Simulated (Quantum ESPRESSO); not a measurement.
# 1T-PtSSe, 1 layer, stepped through biaxial strain, part 2 of 7

Aim: how the results for 1T-PtSSe, 1 layer change with biaxial strain.

Quantum ESPRESSO 7.5; plane-wave DFT, PBE, GBRV ultrasoft pseudopotentials.

So far. Step 2 (Relaxing cell and ions of the reference):  The last row is no step: it is a fresh SCF in the final cell with a new plane-wave basis, +0 meV from the row before.

## Step 3: Relaxation with pw.x, -4 %

File m0.relax.in:

```
&control
  prefix = 'm0.relax'
  outdir = './out'
  pseudo_dir = './pseudo'
  nstep = 40
  forc_conv_thr = 0.0003
  calculation = 'relax'
  tstress = .true.
/
&system
  ibrav = 0
  nat = 3
  ntyp = 3
  ecutwfc = 50
  ecutrho = 250
  occupations = 'smearing'
  smearing = 'fd'
  degauss = 0.002
/
&electrons
  conv_thr = 1e-09
  mixing_beta = 0.4
  electron_maxstep = 120
  mixing_mode = 'plain'
/
&ions
/
ATOMIC_SPECIES
  Se  78.9710  se_pbe_v1.uspp.F.UPF
  Pt  195.0840  pt_pbe_v1.4.uspp.F.UPF
  S   32.0600  s_pbe_v1.4.uspp.F.UPF
CELL_PARAMETERS angstrom
  3.51168287232000 0.00000000000000 0.00000000000000
  -1.75584143616000 3.04120657728000 0.00000000000000
  0.00000000000000 0.00000000000000 17.12240764700000
ATOMIC_POSITIONS crystal
  Se  0.666666666700 0.333333333300 0.427764285100
  Pt  0.000000000000 0.000000000000 0.505791192200
  S   0.333333333300 0.666666666700 0.576184778600
K_POINTS automatic
  12 12 1 0 0 0
```

Run with:

```bash
$ OMP_NUM_THREADS=1 mpirun -n 8 pw.x -nk 8 -in m0.relax.in > m0.relax.out
```

What it wrote:

```text
[banner, memory and clock lines left out]
Program PWSCF v.7.5 starts
[citation notice left out]

[...]
Message from routine setup:
[...]
bravais-lattice index     =            0
     lattice parameter (alat)  =       6.6361  a.u.
     unit-cell volume          =    1234.0213 (a.u.)^3
     number of atoms/cell      =            3
     number of atomic types    =            3
     number of electrons       =        28.00
     number of Kohn-Sham states=           18
     kinetic-energy cutoff     =      50.0000  Ry
     charge density cutoff     =     250.0000  Ry
     scf convergence threshold =      1.0E-09
     mixing beta               =       0.4000
     number of iterations used =            8  plain     mixing
     energy convergence thresh.=      1.0E-04
     force convergence thresh. =      3.0E-04
     Exchange-correlation=  SLA  PW   PBX  PBC
                           (   1   4   3   4   0   0   0)
     nstep                     =           40

[...]
PseudoPot. # 1 for Se read from file:
     ./pseudo/se_pbe_v1.uspp.F.UPF
     Pseudo is Ultrasoft + core correction, Zval =  6.0
     Generated by new atomic code, or converted to UPF format
     Using radial grid of  877 points,  6 beta functions with:
                l(1) =   0
                l(2) =   0
                l(3) =   1
                l(4) =   1
                l(5) =   2
                l(6) =   2
     Q(r) pseudized with  8 coefficients,  rinner =    1.300   1.300   1.300
                                                       1.300   1.300

     PseudoPot. # 2 for Pt read from file:
     ./pseudo/pt_pbe_v1.4.uspp.F.UPF
     Pseudo is Ultrasoft + core correction, Zval = 16.0
     Generated by new atomic code, or converted to UPF format
     Using radial grid of  985 points,  6 beta functions with:
                l(1) =   0
                l(2) =   0
                l(3) =   1
                l(4) =   1
                l(5) =   2
                l(6) =   2
     Q(r) pseudized with  8 coefficients,  rinner =    1.300   1.300   1.300
                                                       1.300   1.300

     PseudoPot. # 3 for S  read from file:
     ./pseudo/s_pbe_v1.4.uspp.F.UPF
     Pseudo is Ultrasoft + core correction, Zval =  6.0
     Generated by new atomic code, or converted to UPF format
     Using radial grid of  907 points,  6 beta functions with:
                l(1) =   0
                l(2) =   0
                l(3) =   1
                l(4) =   1
                l(5) =   2
                l(6) =   2
     Q(r) pseudized with  8 coefficients,  rinner =    1.300   1.300   1.300
                                                       1.300   1.300

     atomic species   valence    mass     pseudopotential
     Se                6.00    78.97100     Se( 1.00)
     Pt               16.00   195.08400     Pt( 1.00)
     S                 6.00    32.06000     S ( 1.00)

      6 Sym. Ops. (no inversion) found

[...]
number of k points=    19  Fermi-Dirac smearing, width (Ry)=  0.0020
[...]
Dense  grid:    82447 G-vectors     FFT dimensions: (  36,  36, 180)

     Smooth grid:    58783 G-vectors     FFT dimensions: (  30,  30, 150)

     Initial potential from superposition of free atoms

     starting charge      27.4999, renormalised to      28.0000

     negative rho (up, down):  1.890E-01 0.000E+00
     Starting wfcs are   20 randomized atomic wfcs

     per-process dynamical memory:    84.3 Mb

     Self-consistent Calculation

     iteration #  1     ecut=    50.00 Ry     beta= 0.40
     Davidson diagonalization with overlap
     ethr =  1.00E-02,  avg # of iterations =  5.3

     negative rho (up, down):  1.773E-01 0.000E+00

     total energy              =    -277.77637095 Ry
     estimated scf accuracy    <       1.91352324 Ry

     iteration #  2     ecut=    50.00 Ry     beta= 0.40
[...]
negative rho (up, down):  1.789E-01 0.000E+00

[...]
total energy              =    -278.30755749 Ry
     estimated scf accuracy    <       1.03718820 Ry

     iteration #  3     ecut=    50.00 Ry     beta= 0.40
[...]
negative rho (up, down):  1.771E-01 0.000E+00

[...]
total energy              =    -278.45284774 Ry
     estimated scf accuracy    <       0.02069526 Ry

     iteration #  4     ecut=    50.00 Ry     beta= 0.40
[...]
negative rho (up, down):  1.764E-01 0.000E+00

[...]
total energy              =    -278.45562343 Ry
     estimated scf accuracy    <       0.05147917 Ry

     iteration #  5     ecut=    50.00 Ry     beta= 0.40
[...]
negative rho (up, down):  1.755E-01 0.000E+00

[...]
total energy              =    -278.45923627 Ry
     estimated scf accuracy    <       0.00548348 Ry

     iteration #  6     ecut=    50.00 Ry     beta= 0.40
[...]
negative rho (up, down):  1.755E-01 0.000E+00

[...]
total energy              =    -278.46015877 Ry
     estimated scf accuracy    <       0.00235649 Ry

[...]
iteration #  9     ecut=    50.00 Ry     beta= 0.40
[...]
negative rho (up, down):  1.755E-01 0.000E+00

[...]
total energy              =    -278.46063516 Ry
     estimated scf accuracy    <       0.00000156 Ry

     iteration # 10     ecut=    50.00 Ry     beta= 0.40
[...]
negative rho (up, down):  1.755E-01 0.000E+00

[...]
total energy              =    -278.46063549 Ry
     estimated scf accuracy    <       0.00000005 Ry

     iteration # 11     ecut=    50.00 Ry     beta= 0.40
[...]
negative rho (up, down):  1.756E-01 0.000E+00

[...]
total energy              =    -278.46063554 Ry
     estimated scf accuracy    <       0.00000003 Ry

     iteration # 12     ecut=    50.00 Ry     beta= 0.40
[...]
negative rho (up, down):  1.756E-01 0.000E+00

[...]
End of self-consistent calculation

          k = 0.0000 0.0000 0.0000 (  7387 PWs)   bands (ev):

   -53.8936 -53.8936 -53.8594 -15.5315 -13.2159  -6.6861  -6.6861  -6.6001
    -4.1007  -4.1007  -2.1940  -1.5934  -0.8992  -0.8992   2.5853   2.5853
     3.9813   4.5905

          k = 0.0000 0.0962 0.0000 (  7415 PWs)   bands (ev):

   -53.8953 -53.8940 -53.8591 -15.4374 -13.2269  -6.7192  -6.6303  -6.4934
    -4.2256  -4.1661  -2.3746  -1.5799  -0.8721  -0.8656   2.0339   2.4417
     4.1546   4.7540

[...]
the Fermi energy is    -0.2224 ev

!    total energy              =    -278.46063555 Ry
     estimated scf accuracy    <          1.7E-10 Ry
     smearing contrib. (-TS)   =      -0.00000000 Ry
     internal energy E=F+TS    =    -278.46063555 Ry

     The total energy is F=E-TS. E is the sum of the following terms:
     one-electron contribution =    -950.28055723 Ry
     hartree contribution      =     479.04093229 Ry
     xc contribution           =     -95.16891042 Ry
     ewald contribution        =     287.94789982 Ry

     convergence has been achieved in  12 iterations

     negative rho (up, down):  1.756E-01 0.000E+00

     Forces acting on atoms (cartesian axes, Ry/au):

     atom    1 type  1   force =     0.00000000   -0.00000000   -0.05009730
     atom    2 type  2   force =     0.00000000    0.00000000    0.00821061
     atom    3 type  3   force =     0.00000000   -0.00000000    0.04188669

     Total force =     0.065815     Total SCF correction =     0.000040

     Computing stress (Cartesian axis) and pressure

     negative rho (up, down):  1.756E-01 0.000E+00
          total   stress  (Ry/bohr**3)                   (kbar)     P=       40.98
   0.00032851   0.00000000  -0.00000000           48.33        0.00       -0.00
   0.00000000   0.00032851  -0.00000000            0.00       48.33       -0.00
   0.00000000   0.00000000   0.00017871            0.00        0.00       26.29

     BFGS Geometry Optimization
     Energy error            =      4.3E-03 Ry
     Gradient error          =      5.0E-02 Ry/Bohr

     number of scf cycles    =   1
     number of bfgs steps    =   0

     energy             new  =    -278.4606355463 Ry

     new trust radius        =       0.0500972981 bohr
     new conv_thr            =       0.0000000010 Ry

ATOMIC_POSITIONS (crystal)
Se               0.6666666667        0.3333333333        0.4262160012
Pt               0.0000000000        0.0000000000        0.5060449454
S                0.3333333333        0.6666666667        0.5774793093

[...]
NEW-OLD atomic charge density approx. for the potential

     negative rho (up, down):  1.755E-01 0.000E+00

     per-process dynamical memory:    99.7 Mb

[...]
!    total energy              =    -278.46429438 Ry
[...]
Total force =     0.045662     Total SCF correction =     0.000114
[...]
number of bfgs steps    =   1
[...]
energy             new  =    -278.4642943788 Ry
[...]
new trust radius        =       0.0551070279 bohr
[...]
!    total energy              =    -278.46689998 Ry
[...]
Total force =     0.024287     Total SCF correction =     0.000034
[...]
number of bfgs steps    =   2
[...]
energy             new  =    -278.4668999847 Ry
[...]
new trust radius        =       0.0612402239 bohr
[...]
!    total energy              =    -278.46797928 Ry
[...]
Total force =     0.001738     Total SCF correction =     0.000023
[...]
number of bfgs steps    =   3
[...]
energy             new  =    -278.4679792778 Ry
[...]
new trust radius        =       0.0040244336 bohr
[...]
!    total energy              =    -278.46798378 Ry
[...]
Total force =     0.000502     Total SCF correction =     0.000007
[...]
number of bfgs steps    =   4
[...]
energy             new  =    -278.4679837844 Ry
[...]
new trust radius        =       0.0004694254 bohr
[...]
Self-consistent Calculation

     iteration #  1     ecut=    50.00 Ry     beta= 0.40
     Davidson diagonalization with overlap
     ethr =  1.00E-06,  avg # of iterations =  2.0

     Threshold (ethr) on eigenvalues was too large:
     Diagonalizing with lowered threshold

     Davidson diagonalization with overlap
     ethr =  5.69E-10,  avg # of iterations =  4.6

     negative rho (up, down):  1.768E-01 0.000E+00

     total energy              =    -278.46798396 Ry
     estimated scf accuracy    <       0.00000008 Ry

[...]
iteration #  7     ecut=    50.00 Ry     beta= 0.40
[...]
negative rho (up, down):  1.768E-01 0.000E+00

[...]
End of self-consistent calculation

          k = 0.0000 0.0000 0.0000 (  7387 PWs)   bands (ev):

   -53.7183 -53.6777 -53.6777 -15.0975 -13.2169  -6.4164  -6.1152  -6.1152
    -3.8170  -3.8170  -2.3836  -1.6801  -0.7512  -0.7512   2.3150   2.3150
     3.9100   4.6779

          k = 0.0000 0.0962 0.0000 (  7415 PWs)   bands (ev):

   -53.7181 -53.6794 -53.6781 -15.0088 -13.2133  -6.3445  -6.1346  -6.0672
    -3.9382  -3.8754  -2.5033  -1.6651  -0.7921  -0.7262   1.8167   2.1938
     4.0984   4.8015

[...]
the Fermi energy is     0.0624 ev

!    total energy              =    -278.46798398 Ry
     estimated scf accuracy    <          2.4E-12 Ry
     smearing contrib. (-TS)   =      -0.00000000 Ry
     internal energy E=F+TS    =    -278.46798398 Ry

     The total energy is F=E-TS. E is the sum of the following terms:
     one-electron contribution =    -931.45181278 Ry
     hartree contribution      =     469.76450791 Ry
     xc contribution           =     -95.04274520 Ry
     ewald contribution        =     278.26206608 Ry

     convergence has been achieved in   7 iterations

     negative rho (up, down):  1.768E-01 0.000E+00

     Forces acting on atoms (cartesian axes, Ry/au):

     atom    1 type  1   force =     0.00000000   -0.00000000    0.00010552
     atom    2 type  2   force =     0.00000000    0.00000000   -0.00016532
     atom    3 type  3   force =     0.00000000    0.00000000    0.00005981

     Total force =     0.000205     Total SCF correction =     0.000003

     Computing stress (Cartesian axis) and pressure

     negative rho (up, down):  1.768E-01 0.000E+00
          total   stress  (Ry/bohr**3)                   (kbar)     P=       16.59
   0.00016981  -0.00000000   0.00000000           24.98       -0.00        0.00
   0.00000000   0.00016981   0.00000000            0.00       24.98        0.00
   0.00000000   0.00000000  -0.00000119            0.00        0.00       -0.18

     Energy error            =      2.0E-07 Ry
     Gradient error          =      1.7E-04 Ry/Bohr

     bfgs converged in   6 scf cycles and   5 bfgs steps
     (criteria: energy <  1.0E-04 Ry, force <  3.0E-04 Ry/Bohr)

     End of BFGS Geometry Optimization

     Final energy             =    -278.4679839846 Ry

     File ./out/m0.relax.bfgs deleted, as requested
Begin final coordinates

ATOMIC_POSITIONS (crystal)
Se               0.6666666667        0.3333333333        0.4225171243
Pt               0.0000000000        0.0000000000        0.5062375146
S                0.3333333333        0.6666666667        0.5809856169
End final coordinates

[...]
```

Wall time 60 s (8 MPI ranks of Arm Neoverse V1, shared host); peak memory 1 GiB; 8.1 min of CPU time.

Relaxation path:

```csv
step,energy less that of the first step (eV),largest force (eV/Å)
1,0.0000,1.2881
2,-0.0498,0.8650
3,-0.0852,0.4437
4,-0.0999,0.0363
5,-0.1000,0.0105
6,-0.1000,0.0043
```

The atoms that moved most (Å):

```csv
atom,dx,dy,dz,length
Se1,0.000,0.000,-0.090,0.090
S3,0.000,0.000,0.082,0.082
Pt2,0.000,0.000,0.008,0.008
```

The relaxed structure:

```
Se Pt S
1.0
     3.51168    0.00000    0.00000
    -1.75584    3.04121    0.00000
     0.00000    0.00000   17.12241
Se Pt S
1 1 1
Direct
  0.66667 0.33333 0.42252
  0.00000 0.00000 0.50624
  0.33333 0.66667 0.58099
```

The relaxation lowers the energy by 33 meV an atom.

Read from the output:

- free energy: -3788.7499 eV
- Fermi energy: 0.0624 eV

(Part 2 of 7 ends here.)

[Logs are printed without paths, hosts, clocks, repeated set-up lines and the standing remarks that a program may print on its own settings, such as how far it seeks lower states.]

[Hosts, paths, dates, database ids (printed as entryN), source tags and the programs' standing remarks are cut or masked in the printed files.]

[Maps of the electrostatic potential energy from the unnamed code leave out the sawtooth potential of an applied field or a dipole correction, so their vacuum need not be flat; planar profiles and work functions include it.]
